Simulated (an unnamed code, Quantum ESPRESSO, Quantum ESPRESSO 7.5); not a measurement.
# Ballistic transmission: Li chain with one atom pushed 0.5 Å aside at constant bond length

Wanted: the transmission near the Fermi level and the conductance of this junction: Li chain with one atom pushed 0.5 Å aside at constant bond length.

Method: plane-wave DFT, PBE, GBRV ultrasoft pseudopotentials (cross-check by the unnamed code with PAW datasets), in Quantum ESPRESSO 7.5.

### Step 1. Starting point

The cell holds 11 atoms: 11 Li. Cell: a = 7.500 Å, b = 7.500 Å, c = 32.365 Å, α = 90.0°, β = 90.0°, γ = 90.0°. Regions: left lead, 5 atoms (5 Li); channel, 1 atom (1 Li); right lead, 5 atoms (5 Li). Vacuum lies along a and b. The structure is stacked along c, and the current runs across the ab planes.

### Step 2. Ground state

One periodic cell holds a stretch of lead, the junction and more lead; the atoms stay as built.

Input file scf.in:

```
&control
  prefix = 'scf'
  outdir = './out'
  pseudo_dir = './pseudo'
  calculation = 'scf'
  tprnfor = .true.
/
&system
  ibrav = 0
  nat = 11
  ntyp = 1
  ecutwfc = 34
  ecutrho = 170
  occupations = 'smearing'
  smearing = 'mv'
  degauss = 0.01
/
&electrons
  conv_thr = 1e-07
  mixing_beta = 0.25
  electron_maxstep = 120
  mixing_mode = 'local-TF'
/
ATOMIC_SPECIES
  Li  6.9400  li_pbe_v1.4.uspp.F.UPF
CELL_PARAMETERS angstrom
  7.50000000000000 0.00000000000000 0.00000000000000
  0.00000000000000 7.50000000000000 0.00000000000000
  0.00000000000000 0.00000000000000 32.36463670404265
ATOMIC_POSITIONS crystal
  Li  0.500000000000 0.500000000000 0.000000000000
  Li  0.500000000000 0.500000000000 0.091148868037
  Li  0.500000000000 0.500000000000 0.182297736074
  Li  0.500000000000 0.500000000000 0.273446604111
  Li  0.500000000000 0.500000000000 0.364595472148
  Li  0.566666667000 0.500000000000 0.454425565982
  Li  0.500000000000 0.500000000000 0.544255659815
  Li  0.500000000000 0.500000000000 0.635404527852
  Li  0.500000000000 0.500000000000 0.726553395889
  Li  0.500000000000 0.500000000000 0.817702263926
  Li  0.500000000000 0.500000000000 0.908851131963
K_POINTS automatic
  1 1 3 0 0 0
```

Run with:

```bash
$ OMP_NUM_THREADS=1 mpirun -n 2 pw.x -nk 1 -in scf.in > scf.out
```

The program printed:

```text
Program PWSCF v.7.5 starts
[citation notice left out]

     Parallel version (MPI & OpenMP), running on       2 processor cores
     Number of MPI processes:                 2
     Threads/MPI process:                     1

     MPI processes distributed on     1 nodes
[...]
Current dimensions of program PWSCF are:
     Max number of different atomic species (ntypx) = 10
     Max number of k-points (npk) =  40000
     Max angular momentum in pseudopotentials (lmaxx) =  4
     Message from routine setup:
     using ibrav=0 with symmetry is DISCOURAGED, use correct ibrav instead

     R & G space division:  proc/nbgrp/npool/nimage =       2
     Subspace diagonalization in iterative solution of the eigenvalue problem:
     a serial algorithm will be used

     Parallelization info
     --------------------
     sticks:   dense  smooth     PW     G-vecs:    dense   smooth      PW
     Min        1354    1088    276               229956   164560   20940
     Max        1355    1089    277               229981   164571   20951
     Sum        2709    2177    553               459937   329131   41891

     Using Slab Decomposition

     bravais-lattice index     =            0
     lattice parameter (alat)  =      14.1729  a.u.
     unit-cell volume          =   12285.4159 (a.u.)^3
     number of atoms/cell      =           11
     number of atomic types    =            1
     number of electrons       =        33.00
     number of Kohn-Sham states=           21
     kinetic-energy cutoff     =      34.0000  Ry
     charge density cutoff     =     170.0000  Ry
     scf convergence threshold =      1.0E-07
     mixing beta               =       0.2500
     number of iterations used =            8  local-TF  mixing
     Exchange-correlation=  SLA  PW   PBX  PBC
                           (   1   4   3   4   0   0   0)

     celldm(1)=  14.172946  celldm(2)=   0.000000  celldm(3)=   0.000000
     celldm(4)=   0.000000  celldm(5)=   0.000000  celldm(6)=   0.000000

     crystal axes: (cart. coord. in units of alat)
               a(1) = (   1.000000   0.000000   0.000000 )
               a(2) = (   0.000000   1.000000   0.000000 )
               a(3) = (   0.000000   0.000000   4.315285 )

     reciprocal axes: (cart. coord. in units 2 pi/alat)
               b(1) = (  1.000000  0.000000  0.000000 )
               b(2) = (  0.000000  1.000000  0.000000 )
               b(3) = (  0.000000  0.000000  0.231734 )

     PseudoPot. # 1 for Li read from file:
     ./pseudo/li_pbe_v1.4.uspp.F.UPF
     Pseudo is Ultrasoft, Zval =  3.0
     Generated by new atomic code, or converted to UPF format
     Using radial grid of  751 points,  5 beta functions with:
                l(1) =   0
                l(2) =   0
                l(3) =   0
                l(4) =   1
                l(5) =   1
     Q(r) pseudized with 10 coefficients,  rinner =    1.150   1.150   1.150

     atomic species   valence    mass     pseudopotential
     Li                3.00     6.94000     Li( 1.00)

      2 Sym. Ops. (no inversion) found

   Cartesian axes

     site n.     atom                  positions (alat units)
         1        Li     tau(   1) = (   0.5000000   0.5000000   0.0000000  )
         2        Li     tau(   2) = (   0.5000000   0.5000000   0.3933333  )
         3        Li     tau(   3) = (   0.5000000   0.5000000   0.7866667  )
         4        Li     tau(   4) = (   0.5000000   0.5000000   1.1800000  )
         5        Li     tau(   5) = (   0.5000000   0.5000000   1.5733333  )
         6        Li     tau(   6) = (   0.5666667   0.5000000   1.9609758  )
         7        Li     tau(   7) = (   0.5000000   0.5000000   2.3486182  )
         8        Li     tau(   8) = (   0.5000000   0.5000000   2.7419516  )
         9        Li     tau(   9) = (   0.5000000   0.5000000   3.1352849  )
        10        Li     tau(  10) = (   0.5000000   0.5000000   3.5286182  )
        11        Li     tau(  11) = (   0.5000000   0.5000000   3.9219516  )

     number of k points=     2  Marzari-Vanderbilt smearing, width (Ry)=  0.0100
                       cart. coord. in units 2pi/alat
        k(    1) = (   0.0000000   0.0000000   0.0000000), wk =   0.6666667
        k(    2) = (   0.0000000   0.0000000   0.0772448), wk =   1.3333333

     Dense  grid:   459937 G-vectors     FFT dimensions: (  60,  60, 256)

     Smooth grid:   329131 G-vectors     FFT dimensions: (  54,  54, 240)

     Estimated max dynamical RAM per process >     471.08 MB

     Estimated total dynamical RAM >     942.17 MB

     Initial potential from superposition of free atoms

     starting charge      28.0418, renormalised to      33.0000

     negative rho (up, down):  5.528E-06 0.000E+00
     Starting wfcs are   55 randomized atomic wfcs

     total cpu time spent up to now is        1.9 secs

     per-process dynamical memory:   136.4 Mb

     Self-consistent Calculation

     iteration #  1     ecut=    34.00 Ry     beta= 0.25
     Davidson diagonalization with overlap
     ethr =  1.00E-02,  avg # of iterations =  2.0

     negative rho (up, down):  1.134E-03 0.000E+00

     total cpu time spent up to now is        4.7 secs

     total energy              =    -159.43207101 Ry
     estimated scf accuracy    <       1.99134899 Ry

     iteration #  2     ecut=    34.00 Ry     beta= 0.25
[...]
negative rho (up, down):  6.049E-02 0.000E+00

[...]
total energy              =    -158.40757543 Ry
     estimated scf accuracy    <       1.47861603 Ry

     iteration #  3     ecut=    34.00 Ry     beta= 0.25
[...]
negative rho (up, down):  6.390E-02 0.000E+00

[...]
total energy              =    -158.38230062 Ry
     estimated scf accuracy    <       0.18052299 Ry

     iteration #  4     ecut=    34.00 Ry     beta= 0.25
[...]
negative rho (up, down):  2.376E-02 0.000E+00

[...]
total energy              =    -158.40464648 Ry
     estimated scf accuracy    <       0.06166896 Ry

     iteration #  5     ecut=    34.00 Ry     beta= 0.25
[...]
negative rho (up, down):  1.386E-02 0.000E+00

[...]
total energy              =    -158.40680415 Ry
     estimated scf accuracy    <       0.00725375 Ry

     iteration #  6     ecut=    34.00 Ry     beta= 0.25
[...]
negative rho (up, down):  1.011E-03 0.000E+00

[...]
total energy              =    -158.41275012 Ry
     estimated scf accuracy    <       0.00132008 Ry

     iteration #  7     ecut=    34.00 Ry     beta= 0.25
[...]
total energy              =    -158.41236043 Ry
     estimated scf accuracy    <       0.00166838 Ry

     iteration #  8     ecut=    34.00 Ry     beta= 0.25
[...]
total energy              =    -158.41234210 Ry
     estimated scf accuracy    <       0.00044159 Ry

     iteration #  9     ecut=    34.00 Ry     beta= 0.25
[...]
total energy              =    -158.41236925 Ry
     estimated scf accuracy    <       0.00034655 Ry

     iteration # 10     ecut=    34.00 Ry     beta= 0.25
[...]
total energy              =    -158.41240670 Ry
     estimated scf accuracy    <       0.00013743 Ry

     iteration # 11     ecut=    34.00 Ry     beta= 0.25
[...]
total energy              =    -158.41242322 Ry
     estimated scf accuracy    <       0.00009293 Ry

     iteration # 12     ecut=    34.00 Ry     beta= 0.25
[...]
total energy              =    -158.41242110 Ry
     estimated scf accuracy    <       0.00001902 Ry

     iteration # 13     ecut=    34.00 Ry     beta= 0.25
[...]
total energy              =    -158.41242804 Ry
     estimated scf accuracy    <       0.00000051 Ry

     iteration # 14     ecut=    34.00 Ry     beta= 0.25
[...]
c_bands:  1 eigenvalues not converged
     c_bands:  1 eigenvalues not converged
[...]
total energy              =    -158.41242796 Ry
     estimated scf accuracy    <       0.00000019 Ry

     iteration # 15     ecut=    34.00 Ry     beta= 0.25
[...]
total energy              =    -158.41243171 Ry
     estimated scf accuracy    <       0.00000058 Ry

     iteration # 16     ecut=    34.00 Ry     beta= 0.25
[...]
total energy              =    -158.41243500 Ry
     estimated scf accuracy    <       0.00000146 Ry

     iteration # 17     ecut=    34.00 Ry     beta= 0.25
[...]
total energy              =    -158.41243499 Ry
     estimated scf accuracy    <       0.00000057 Ry

     iteration # 18     ecut=    34.00 Ry     beta= 0.25
[...]
total energy              =    -158.41243496 Ry
     estimated scf accuracy    <       0.00000034 Ry

     iteration # 19     ecut=    34.00 Ry     beta= 0.25
[...]
End of self-consistent calculation

          k = 0.0000 0.0000 0.0000 ( 41097 PWs)   bands (ev):

   -50.7845 -50.7778 -50.7766 -50.7734 -50.7726 -50.7715 -50.7694 -50.7672
   -50.7662 -50.7654 -50.7651  -3.5837  -3.4784  -3.4721  -3.1589  -3.1564
    -2.6545  -2.6518  -2.0285  -2.0203  -1.4717

          k = 0.0000 0.0000 0.0772 ( 41102 PWs)   bands (ev):

   -50.7845 -50.7778 -50.7766 -50.7734 -50.7726 -50.7715 -50.7694 -50.7672
   -50.7662 -50.7654 -50.7652  -3.5719  -3.5348  -3.3920  -3.2859  -3.0084
    -2.8396  -2.4520  -2.2404  -1.8136  -1.6225

     the Fermi energy is    -2.7951 ev

!    total energy              =    -158.41243503 Ry
     estimated scf accuracy    <       0.00000003 Ry
     smearing contrib. (-TS)   =       0.00022546 Ry
     internal energy E=F+TS    =    -158.41266049 Ry

     The total energy is F=E-TS. E is the sum of the following terms:
     one-electron contribution =    -171.21825382 Ry
     hartree contribution      =      66.31586839 Ry
     xc contribution           =     -35.95641174 Ry
     ewald contribution        =     -17.55386332 Ry

     convergence has been achieved in  19 iterations

     Forces acting on atoms (cartesian axes, Ry/au):

     atom    1 type  1   force =    -0.00000023    0.00000000   -0.00000741
     atom    2 type  1   force =    -0.00000208    0.00000000    0.00004772
     atom    3 type  1   force =    -0.00005383    0.00000000   -0.00007217
     atom    4 type  1   force =     0.00051613    0.00000000    0.00003472
     atom    5 type  1   force =    -0.00218445    0.00000000    0.00054727
     atom    6 type  1   force =     0.00345038    0.00000000    0.00004399
     atom    7 type  1   force =    -0.00218508    0.00000000   -0.00045696
     atom    8 type  1   force =     0.00051533    0.00000000   -0.00011292
     atom    9 type  1   force =    -0.00005317    0.00000000   -0.00000745
     atom   10 type  1   force =    -0.00000246    0.00000000    0.00005212
     atom   11 type  1   force =    -0.00000054    0.00000000   -0.00006892

     Total force =     0.004746     Total SCF correction =     0.000090

[...]
=------------------------------------------------------------------------------=
   JOB DONE.
=------------------------------------------------------------------------------=
```

Wall time 51 s (2 MPI ranks of Arm Neoverse V2, shared host); peak memory 0.82 GiB.

Numbers from this step:

```
free energy  : -2155.3110 eV
Fermi energy : -2.795 eV
```

The program's own clock; routines nest. Time by routine:

```
  routine  wall time (s)  calls
    PWSCF          50.54      1
electrons          47.93      1
  c_bands          22.02     19
  cegterg          21.31     38
    h_psi          18.21    170
     fftw          16.92   4836
 vloc_psi          15.08    170
  mix_rho          11.44     19
 sum_band           7.84     19
     ffts           6.93   1401
     newd           3.86     20
 v_of_rho           2.86     20
   calbec           2.23    216
 init_run           1.87      1
```

The run needed 19 iterations to bring the estimated error under 1e-07 Ry; the largest force on any atom, held or free, is 0.09 eV/Å.

(Continued in part 2 of 4.)

[Logs are printed without paths, hosts, clocks, repeated set-up lines and the standing remarks that a program may print on its own settings, such as how far it seeks lower states.]

[Hosts, paths, dates, database ids (printed as entryN), source tags and the programs' standing remarks are cut or masked in the printed files.]

[Maps of the electrostatic potential energy from the unnamed code leave out the sawtooth potential of an applied field or a dipole correction, so their vacuum need not be flat; planar profiles and work functions include it.]
